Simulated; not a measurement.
# (BaO)1(AgCl)3 [001] superlattice, started as rocksalt type: phonon inputs changed, part 2 of 2

Which inputs matter for the phonons of (BaO)1(AgCl)3 [001] superlattice, started as rocksalt type, and which break the run?

DFT PBE, scalar-relativistic, plane waves, PAW.

So far. Step 2 (Zone-centre response): Before it was imposed, the acoustic sum rule was missed by 7.9e-5 eV/Å². Small misses are needed for a sound result but don't prove that mesh and cutoff are converged. The lowest optical mode is real, 22.1 cm⁻¹.

The structure was built from a prototype and need not be the compound's stable phase.

### 4. Test: a typed displacement of 0.01 Å

The change under test: a typed displacement of 0.01 Å. A short step drowns in force noise and a long one picks up anharmonic terms. Against the base run the input also has finite displacements, to which this key belongs, in place of linear response, in the unit cell.

File input.yaml:

```yaml
crystal:
  lattice:
    - [2.7248491499, 2.7248491499, 0.0]
    - [-2.7248491499, 2.7248491499, 0.0]
    - [0.0, 0.0, 12.1064944002]
  atoms:
    - { symbol: Ag, position: [0.5, 0.5, 0.2004095299] }
    - { symbol: Ag, position: [0.0, 0.0, 0.5] }
    - { symbol: Ag, position: [0.5, 0.5, 0.7995904701] }
    - { symbol: Ba, position: [0.0, 0.0, 0.0] }
    - { symbol: Cl, position: [0.0, 0.0, 0.2545873793] }
    - { symbol: Cl, position: [0.5, 0.5, 0.5] }
    - { symbol: Cl, position: [0.0, 0.0, 0.7454126207] }
    - { symbol: O, position: [0.5, 0.5, 0.0] }
kpoints:
  mp_grid: { grid: [8, 8, 4] }
hamiltonian:
  xc: pbe
scf:
  occupations: { method: methfessel_paxton, width: 0.15 }
output:
  eigenvalues: true
phonons:
  method: fd
  supercell: [1, 1, 1]
  amplitude: 0.01
```

Launch:

```
dft run input.yaml --threads 8 --pin off --max-ram 14336MiB --backend cpu --events-out ev --progress --plain --runs-dir out
```

Numbers of over 12 decimals in the logs are rounded to 6 here.

The program printed:

```text
[...]
Crystal: 8 atoms, lattice volume = 179.777 Å³
Basis set: ecut = 420 eV, 3521 PW (Γ), exchange–correlation on 54×54×162 points (8 copies of the dense FFT grid, shifted against one another)
Bands: 57, of which v1, the nominal top of the filled ones, is band 47 counted from 1 (46 counted from 0)
Symmetry: 16 space group operations
k-points: 45 of 256
[...]
SCF iter   1: F=—  HF=-32532.320640 eV  |F-HF|=—  |Δ(HF+E_count)|=         —  Δρ=2.43e-3  dr2=5.58e-2  ethr=1.77e-3  ⟨swp⟩=8.5  Hψ=11168  notcnv=0  defer=3
[...]
SCF iter  11: F=-32532.304747 eV  HF=-32532.304747 eV  |F-HF|=1.64e-10  |Δ(HF+E_count)|=  2.80e-10  S|Δr|=    0.00e0  Δρ=4.00e-7  dr2=3.73e-10  ethr=1.06e-12  ⟨swp⟩=12.4  Hψ=12218  notcnv=0
SCF 1 converged in 11 iterations: F = -32532.304747 eV  dr2 = 3.73e-10
[...]
Symmetry: 2 space group operations
k-points: 78 of 256 (time reversal used)
[...]
iter 1 solved again at ethr=5.60e-7 eV; its pass at ethr=3.10e-3 eV (dr2=5.26e-4 eV) is discarded
[...]
SCF iter   9: F=-32532.304576 eV  HF=-32532.304576 eV  |F-HF|=2.91e-11  |Δ(HF+E_count)|=  1.09e-11  S|Δr|=    0.00e0  Δρ=2.15e-7  dr2=7.24e-11  ethr=1.00e-12  ⟨swp⟩=4.2  Hψ=19187  notcnv=0
SCF 2 converged in 9 iterations: F = -32532.304576 eV  dr2 = 7.24e-11
[...]
SCF iter   9: F=-32532.304680 eV  HF=-32532.304680 eV  |F-HF|=1.46e-11  |Δ(HF+E_count)|=  7.64e-11  S|Δr|=    0.00e0  Δρ=1.29e-7  dr2=1.69e-11  ethr=1.00e-12  ⟨swp⟩=5.4  Hψ=16092  notcnv=0
SCF 3 converged in 9 iterations: F = -32532.304680 eV  dr2 = 1.69e-11
[...]
SCF iter   9: F=-32532.304610 eV  HF=-32532.304610 eV  |F-HF|=1.46e-11  |Δ(HF+E_count)|=  3.27e-11  S|Δr|=    0.00e0  Δρ=1.09e-7  dr2=7.69e-12  ethr=1.00e-12  ⟨swp⟩=5.4  Hψ=16423  notcnv=0
SCF 4 converged in 9 iterations: F = -32532.304610 eV  dr2 = 7.69e-12
[...]
SCF iter   8: F=-32532.304672 eV  HF=-32532.304672 eV  |F-HF|=1.82e-11  |Δ(HF+E_count)|=  7.64e-11  S|Δr|=    0.00e0  Δρ=2.94e-7  dr2=9.07e-11  ethr=1.00e-12  ⟨swp⟩=4.7  Hψ=16088  notcnv=0
SCF 5 converged in 8 iterations: F = -32532.304672 eV  dr2 = 9.07e-11
[...]
SCF iter   8: F=-32532.304653 eV  HF=-32532.304653 eV  |F-HF|=1.82e-11  |Δ(HF+E_count)|=  3.06e-10  S|Δr|=    0.00e0  Δρ=2.44e-7  dr2=5.15e-11  ethr=1.00e-12  ⟨swp⟩=4.9  Hψ=20125  notcnv=0
SCF 6 converged in 8 iterations: F = -32532.304653 eV  dr2 = 5.15e-11
[...]
SCF iter   7: F=-32532.304649 eV  HF=-32532.304649 eV  |F-HF|=0.00e0  |Δ(HF+E_count)|=  3.64e-12  S|Δr|=    0.00e0  Δρ=7.34e-8  dr2=7.90e-12  ethr=1.00e-12  ⟨swp⟩=5.1  Hψ=16280  notcnv=0
SCF 7 converged in 7 iterations: F = -32532.304649 eV  dr2 = 7.90e-12
[...]
SCF iter   1: F=—  HF=-32532.304773 eV  |F-HF|=—  |Δ(HF+E_count)|=         —  Δρ=3.20e-4  dr2=1.83e-4  ethr=7.34e-8  ⟨swp⟩=3.1  Hψ=21039  notcnv=0  defer=188
eigensolver tolerance schedule calibrated: the retry pair's looser diagonalisation under-reported the residual by θ = 0.62 (0.13/decade); ethr = c·dr2/N_el runs at the constant in force after the calibration composes with the one it found (an armed cap, an earlier calibration), c = 5.5e-2
[...]
SCF iter   2: F=—  HF=-32532.304821 eV  |F-HF|=—  |Δ(HF+E_count)|=   4.82e-5  S|Δr|=    0.00e0  Δρ=3.05e-4  dr2=3.58e-4  ethr=7.34e-8  ⟨swp⟩=3.0  Hψ=9063  notcnv=0  defer=188
[...]
SCF iter   9: F=-32532.304680 eV  HF=-32532.304680 eV  |F-HF|=3.64e-12  |Δ(HF+E_count)|=  1.93e-10  S|Δr|=    0.00e0  Δρ=1.18e-7  dr2=9.06e-12  ethr=1.00e-12  ⟨swp⟩=5.2  Hψ=16104  notcnv=0
SCF 8 converged in 9 iterations: F = -32532.304680 eV  dr2 = 9.06e-12
[...]
SCF iter   7: F=-32532.304685 eV  HF=-32532.304685 eV  |F-HF|=1.46e-11  |Δ(HF+E_count)|=  3.64e-11  S|Δr|=    0.00e0  Δρ=8.82e-8  dr2=2.10e-11  ethr=1.00e-12  ⟨swp⟩=4.2  Hψ=17168  notcnv=0
SCF 9 converged in 7 iterations: F = -32532.304685 eV  dr2 = 2.10e-11
SCF converged after 11 iterations
[...]
Free energy (F): -32532.304747 eV
[...]
Internal energy: -32532.304309 eV  (E = F + TS)
E sigma→0 (E₀):  -32532.304637 eV
Entropy (-TS):   -0.000438 eV (-0.055 meV/atom)
Fermi energy:    8.427367 eV
[...]
--- Forces (eV/Å), atoms counted from 1 ---
  atom   1  Ag     0.00000000    -0.00000000    -0.00034779
  atom   2  Ag     0.00000000     0.00000000     0.00000000
  atom   3  Ag     0.00000000    -0.00000000     0.00034779
  atom   4  Ba     0.00000000     0.00000000     0.00000000
  atom   5  Cl    -0.00000000    -0.00000000     0.00022999
  atom   6  Cl    -0.00000000     0.00000000     0.00000000
  atom   7  Cl    -0.00000000    -0.00000000    -0.00022999
  atom   8  O      0.00000000     0.00000000     0.00000000
  max |Σ_I F_I| component: 4.61e-19 eV/Å
--- Band table (eV; the first three rows and the last of 45) ---
  k-point 0: bands = [... 43 lower, 6.1653, 6.5869, 6.8479, 6.8479, 8.3643, 9.9714, 10.3177, 10.5093, ... 6 higher]
  k-point 1: bands = [... 43 lower, 6.0870, 6.6402, 6.8480, 6.8480, 8.5325, 9.7065, 10.4371, 10.5093, ... 6 higher]
  k-point 2: bands = [... 43 lower, 6.0225, 6.6776, 6.8480, 6.8480, 8.7777, 9.4093, 10.5093, 10.5186, ... 6 higher]
  k-point 44: bands = [... 43 lower, 6.3997, 6.4011, 7.1107, 7.1107, 9.8467, 10.4006, 10.9671, 11.2702, ... 6 higher]
--- Phonons: 8 displaced members + reference (amplitude 0.01 Å, Σ member SCF iterations 66) ---
  symmetry images taken by strict's conditions (phonons.symmetry_images: auto; settled by no image being taken that strict refuses)
  ASR residual: 7.192e-4 → 0.000e0 eV/Å²; symmetrization residual: 6.114e-4 eV/Å²
  largest component of a force at the reference: 3.5e-4 eV/Å
[...]
density of states and harmonic sums: on the 16×16×5 q-mesh, interpolated from the force constants of a 1×1×1 supercell (no non-analytic term)
  largest difference from the sums on the solved wave vectors: F 5.34e-1 eV, S 7.92e-4 and C_V 2.58e-4 eV/K
  zero-point energy: 0.143597 eV/cell   skipped modes (ω ≤ 0): 3   left out of the sums: 9.77e-5 of the cell's modes: C_V's classical limit lies that fraction below 3 k_B per atom; for a crystal, a wire or a layer, F and S can be off by more, and a phonons.interpolated_qmesh denser along its periods is the remedy for the sampling
```

Wall time 70 s (8 threads of Arm Neoverse V2, shared host); peak memory 1.2 GiB; 9.2 min of CPU time.

Numbers from this step:

| Quantity | Value |
| --- | --- |
| sum-rule residual before enforcement | 7.19e-4 eV/Å² |
| highest optical mode at the zone centre (no LO-TO term) | 292.9 cm⁻¹ |
| lowest optical zone-centre mode | 22.04 cm⁻¹ |

Patterns of degenerate modes are one choice out of their space. Modes at Γ, with each element's share of the kinetic energy:

```tsv
mode	frequency (cm⁻¹)	symmetry	Ag %	Ba %	Cl %	O %
1	0.0	acoustic	55	24	18	3
2	0.0	acoustic	55	24	18	3
3	0.0	acoustic	55	24	18	3
4	22.0	A2u	44	1	55	0
5	24.3	Eu	73	11	15	1
6	24.3	Eu	73	11	15	1
7	41.3	Eg	83	0	17	0
8	41.3	Eg	83	0	17	0
9	52.9	A2u	75	13	10	2
10	57.6	Eu	31	60	6	2
11	57.6	Eu	31	60	6	2
12	68.2	A1g	98	0	2	0
13	83.3	A2u	25	37	38	0
14	94.0	Eu	22	0	76	2
15	94.0	Eu	22	0	76	2
16	98.3	Eg	17	0	83	0
17	98.3	Eg	17	0	83	0
18	136.1	Eu	18	0	82	0
19	136.1	Eu	18	0	82	0
20	176.8	Eu	0	5	3	93
21	176.8	Eu	0	5	3	93
22	176.9	A1g	2	0	98	0
23	178.8	A2u	0	22	77	0
24	292.9	A2u	1	4	1	95
```

With finite displacements and a typed displacement of 0.01 Å in place of linear response, the modes at Γ move by less than 0.1 cm⁻¹.

### 5. What came out

* highest optical mode at the zone centre (no LO-TO term), base: 293 cm⁻¹
* lowest optical zone-centre mode, base: 22.1 cm⁻¹
* highest optical mode at the zone centre (no LO-TO term), a typed displacement of 0.01 Å: 293 cm⁻¹
* lowest optical zone-centre mode, a typed displacement of 0.01 Å: 22.0 cm⁻¹

**Reading.** With SCF threshold 0.001 eV the run was stopped at its time limit after 273 s, which says nothing on the setting. With finite displacements and a typed displacement of 0.01 Å in place of linear response, the modes at Γ move by less than 0.1 cm⁻¹. With no gap, or one that is small against the smearing, the frequencies hang on the k mesh and the smearing, most of all near Kohn anomalies. A semilocal functional can close a gap that the real compound would have, so the metallic treatment may be an artefact of the level. Spin-orbit coupling is left out, which can matter for the heavy elements here. The starting cell was built on a prototype and not taken from a measurement, so the phase need not exist. These are harmonic frequencies at zero temperature: anharmonic shifts, linewidths and thermal expansion are left out.

[Logs are printed without paths, hosts, clocks, repeated set-up lines and the standing remarks that a program may print on its own settings, such as how far it seeks lower states.]

[Hosts, paths, dates, database ids (printed as entryN), source tags and the programs' standing remarks are cut or masked in the printed files.]
